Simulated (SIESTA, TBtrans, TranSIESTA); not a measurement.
# Green-function transport: 11 atomic layers of ZnS(001), S-terminated, between Pt(100) leads (relaxed at zero bias, lead layers held), part 4 of 4

A study of how the conductance of 11 atomic layers of ZnS(001), S-terminated, between Pt(100) leads (relaxed at zero bias, lead layers held) changes with the level of theory. The current runs along the third cell vector; the first and last atoms are layers of the leads.

SIESTA 5.4.2, TranSIESTA 5.4.2 and TBtrans 5.4.2; PBE, numerical atomic orbitals (DZP), PseudoDojo norm-conserving files converted to PSML; other levels are named step by step (the session's first sound run).

So far, conductance (G₀): step 5 (T(E) at 0 V) 0.00263; step 7 (case periodic cell) 0.00251; step 9 (case basis SZP, periodic cell) 1.7e-4; step 11 (LDA PseudoDojo norm-conserving, case functional LDA, periodic …) 0.00434.

## 13. Transmission at zero bias

This step: PBE, numerical atomic orbitals (DZP), PseudoDojo norm-conserving files converted to PSML; Hamiltonian of the periodic cell between leads' self-energies (TBtrans 5.4.2).

The input, TBT.fdf:

```
TS.Voltage 0 eV
TBT.HS DEV.TSHS
%block TBT.k
  28 0 0 0.0
  0 28 0 0.0
  0 0 1 0.0
%endblock TBT.k
%block TBT.Contour.line
  from -0.62 eV to 0.62 eV
  delta 0.04 eV
  method mid-rule
%endblock TBT.Contour.line
TBT.T.Bulk true
TBT.DOS.Gf true
TBT.T.Eig 0
TBT.Elecs.Eta 0.0001 eV
%include DEV.fdf
```

Run with:

```console
> OMP_NUM_THREADS=1 mpirun -n 4 tbtrans TBT.fdf > dense.tbt0.out
```

Output:

```text
[set-up: chosen lines alone; mixer, timer, moment and ruler lines and repeats of a warning are left out throughout]
                           *  WELCOME TO TBtrans  *
reinit: Reading from file TBT.fdf
reinit: System Label: DEV
tbt: Number of transport k-points = 394
tbt: Electronic temperature (reference)             =  300.0000 K
tbt: No applied bias
tbt:           >> Electrodes <<
tbt: >> Left
tbt:   Chemical shift                               =    0.000000 eV
tbt:   Electronic temperature                       =  300.000000 K
[...]
tbt:   Electronic temperature                       =  300.000000 K
tbt:   Electrode self-energy imaginary Eta          =  0.1000E-03 eV
ts:              >> TBtrans contour <<
 Left principal cell is perfect!
 Right principal cell is perfect!
Region (21): [A]-device
  [ 9 -- 29 ]
  [ 1 -- 8 ]
  [ 9 -- 14 ]
  [ 30 -- 37 ]
  [ 23 -- 29 ]
Region (5): [TRI] device region
tbt: [memory] sum of electrode and sparse: 12.445 MB
tbt: Estimated file size of DEV.TBT.nc: 31.236 MB
[...]
Currents (ensure entire Fermi function window):
Left -> Right, V [V] / I [A]:  0.00000     V /  0.00000     A
Left -> Right, V [V] / P [W]:  0.00000     V /  0.00000     W
```

It took 23 min on 4 MPI ranks of Arm Neoverse V1, shared host; peak memory 0.23 GiB.

One spin. The transmission by energy, zero at the Fermi level:

energy (eV), transmission and a bar:
```
   -0.600     0.0011 
   -0.560     0.0011 
   -0.520     0.0011 
   -0.480     0.0011 
   -0.440     0.0012 
   -0.400     0.0012 
   -0.360     0.0013 #
   -0.320     0.0013 #
   -0.280     0.0014 #
   -0.240     0.0015 #
   -0.200     0.0017 ##
   -0.160     0.0017 ##
   -0.120     0.0018 ##
   -0.080     0.0022 ###
   -0.040     0.0029 #####
    0.000     0.0031 ######
    0.040     0.0030 #####
    0.080     0.0038 #######
    0.120     0.0039 ########
    0.160     0.0069 ################
    0.200     0.0063 ###############
    0.240     0.0083 ####################
    0.280     0.0119 ##############################
    0.320     0.0080 ###################
    0.360     0.0063 ##############
    0.400     0.0088 #####################
    0.440     0.0072 #################
    0.480     0.0043 #########
    0.520     0.0046 ##########
    0.560     0.0050 ###########
    0.600     0.0057 #############
```

The conductance is 0.00301 G0, 14 % over that of the case PBE, DZP. Per area that is a resistance of 0.677 Ω µm².

## 14. The ladder of levels

This step: transmission of one junction over levels of basis, functional and code, with cost (SIESTA post-processed).

The levels are set side by side. They share one geometry, unless a row names other leads, so they differ by the settings that each row names.

Times from shared hosts. Ladder, by row:

| level | program | T at E_F, sum over listed spins | conductance (G0) | r.m.s. of T(E) from the first row | core-minutes, all zero-bias steps |
| --- | --- | --- | --- | --- | --- |
| PBE, DZP | TBtrans | 0.00237 | 0.00263 | 0 | 283.6 |
| periodic cell | TBtrans | 0.002259 | 0.002505 | 0.001599 | 97.39 |
| basis SZP, periodic cell | TBtrans | 1.58e-4 | 1.68e-4 | 0.0056 | 35.6 |
| functional LDA, periodic cell | TBtrans | 0.0039 | 0.004339 | 0.002776 | 94.81 |
| periodic cell, transverse k mesh 28×28 | TBtrans | 0.003098 | 0.003005 | 0.003333 | 160.8 |

1e-10 stands for smaller values and for energies where a level's lead has no channel. Table of transmission by energy, zero at the Fermi level:

| energy (eV) | PBE, DZP | periodic cell | basis SZP, periodic cell | functional LDA, periodic cell | periodic cell, transverse k mesh … |
| --- | --- | --- | --- | --- | --- |
| -0.600 | 0.00110 | 0.00108 | 8.7e-5 | 0.00171 | 0.00108 |
| -0.520 | 0.00112 | 0.00110 | 8.9e-5 | 0.00176 | 0.00111 |
| -0.480 | 0.00115 | 0.00113 | 9.0e-5 | 0.00180 | 0.00113 |
| -0.440 | 0.00120 | 0.00118 | 9.7e-5 | 0.00188 | 0.00117 |
| -0.360 | 0.00130 | 0.00127 | 1.0e-4 | 0.00204 | 0.00127 |
| -0.280 | 0.00141 | 0.00137 | 1.3e-4 | 0.00219 | 0.00142 |
| -0.240 | 0.00154 | 0.00148 | 1.3e-4 | 0.00239 | 0.00153 |
| -0.200 | 0.00175 | 0.00171 | 1.9e-4 | 0.00270 | 0.00169 |
| -0.120 | 0.00204 | 0.00191 | 1.8e-4 | 0.00307 | 0.00180 |
| -0.040 | 0.00201 | 0.00192 | 1.4e-4 | 0.00344 | 0.00292 |
| 0.000 | 0.00237 | 0.00226 | 1.6e-4 | 0.00390 | 0.00310 |
| 0.040 | 0.00288 | 0.00276 | 1.7e-4 | 0.00492 | 0.00297 |
| 0.120 | 0.00628 | 0.00574 | 5.0e-4 | 0.00967 | 0.00393 |
| 0.160 | 0.00681 | 0.00811 | 2.1e-4 | 0.00762 | 0.00685 |
| 0.200 | 0.00397 | 0.00384 | 1.6e-4 | 0.00690 | 0.00631 |
| 0.240 | 0.0241 | 0.0225 | 5.6e-4 | 0.0206 | 0.00827 |
| 0.280 | 0.00627 | 0.00708 | 1.6e-4 | 0.0118 | 0.0119 |
| 0.360 | 0.00388 | 0.00379 | 9.4e-5 | 0.00799 | 0.00628 |
| 0.440 | 0.00862 | 0.0172 | 9.1e-4 | 0.0150 | 0.00717 |
| 0.480 | 0.00522 | 0.00580 | 1.4e-4 | 0.00970 | 0.00430 |
| 0.520 | 0.00480 | 0.00452 | 1.3e-4 | 0.00808 | 0.00462 |
| 0.600 | 0.00632 | 0.00575 | 1.1e-4 | 0.0112 | 0.00572 |

## 15. Summary of results

- conductance, PBE, DZP: 0.00263 G₀
- conductance, periodic cell: 0.00251 G₀
- conductance, basis SZP, periodic cell: 1.7e-4 G₀
- conductance, functional LDA, periodic cell: 0.00434 G₀
- conductance, periodic cell, transverse k mesh 28×28: 0.00301 G₀
- largest force component left on a free atom in the relaxation shown, at its settings: 0.0781 eV/Å

The conductance is 0.00263 G0 by PBE, DZP and spans 1.7e-4 (basis SZP, periodic cell) to 0.00434 G0 (functional LDA, periodic cell) over the 5 levels of the ladder counted here; side tests aren't counted. So the choice decides the result. In the case PBE, DZP the junction passes 0.064 % of what the lead's channels allow, which is tunnelling. Among rungs that give a conductance the cost spans 36 to 284 core-minutes on shared hosts, where costs within about 30 % count as alike and the number of cycles enters too; among the ladder's rungs the cheapest within 10 % of the conductance by PBE, DZP is periodic cell, a match at the Fermi level that need not hold over the whole curve. In the case PBE, DZP T(E) doesn't run one way near the Fermi level; it lies from 0.0020 to 0.0045 within 0.08 eV. T(E) is not on one transverse mesh throughout (14×14 and 28×28), so differences between cases hold the meshes' errors too. TranSIESTA warns that the electrodes have fewer than the 20 k-points along the current that it recommends. The first level has open boundaries; rungs on a periodic cell are best compared with each other, since against an open run the change of boundary enters too. The barrier is strained to the lead's lattice, with one termination and registry; semilocal functionals give it too small a gap. Spin-orbit coupling is left out. Of the session's 17 records, 4 are not shown: repeated electrode runs and relaxations, cycles of the same form as earlier ones, some side tests of settings, or summaries that rest on unsound runs.

[Logs are printed without paths, hosts, clocks, repeated set-up lines and the standing remarks that a program may print on its own settings, such as how far it seeks lower states.]

[Hosts, paths, dates, database ids (printed as entryN), source tags and the programs' standing remarks are cut or masked in the printed files.]

[The hand estimate by Mott's formula is printed only where it lies within 25 % of the full integral.]
